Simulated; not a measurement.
Computed results, one entry a study.

```json
{"subject": "Phonons of TiNi2 in the AlB2 type", "lattice_ang": [[4.0596, -0.0, 0.0], [-2.0298, 3.5157, -0.0], [0.0, 0.0, 2.5458]], "atoms": [["Ti", 1.0, 0.0, 1.0], ["Ni", 0.3333, 0.6667, 0.5], ["Ni", 0.6667, 0.3333, 0.5]], "method": "DFT PBEsol, scalar-relativistic, plane waves, PAW; PAW set soft_1", "program": "unnamed code", "settings_of_one_run": "cutoff 420 eV, 6×6×9 k-mesh, Methfessel-Paxton occupations, smearing width 0.2 eV, 3×3×3 q-mesh, PAW set soft 1", "cost": "7 runs, 8.2 min in all on 4 threads of Arm Neoverse V1, shared host (the runs of this entry)", "notes": "The structure was built from a prototype and need not be the compound’s stable phase. The program’s warnings: phonon interpolation lacks quadrupole term and vibrations at or below zero. The structure is a hand-built model. The structure was built by hand as an ordered model, and its stability against other phases was not tested.", "results": {"phonon_run_of_the_rows_without_a_label_of_their_own": "PBEsol, q 3×3×3, k 6×6×9", "softest_mode_on_the_q_mesh": "-108 cm⁻¹ at q = (-0.333, -0.333, -0.333)", "highest_frequency_solved_or_plainly_interpolated": "342 cm⁻¹"}}
```

[Logs are printed without paths, hosts, clocks, repeated set-up lines and the standing remarks that a program may print on its own settings, such as how far it seeks lower states.]

[Hosts, paths, dates, database ids (printed as entryN), source tags and the programs' standing remarks are cut or masked in the printed files.]
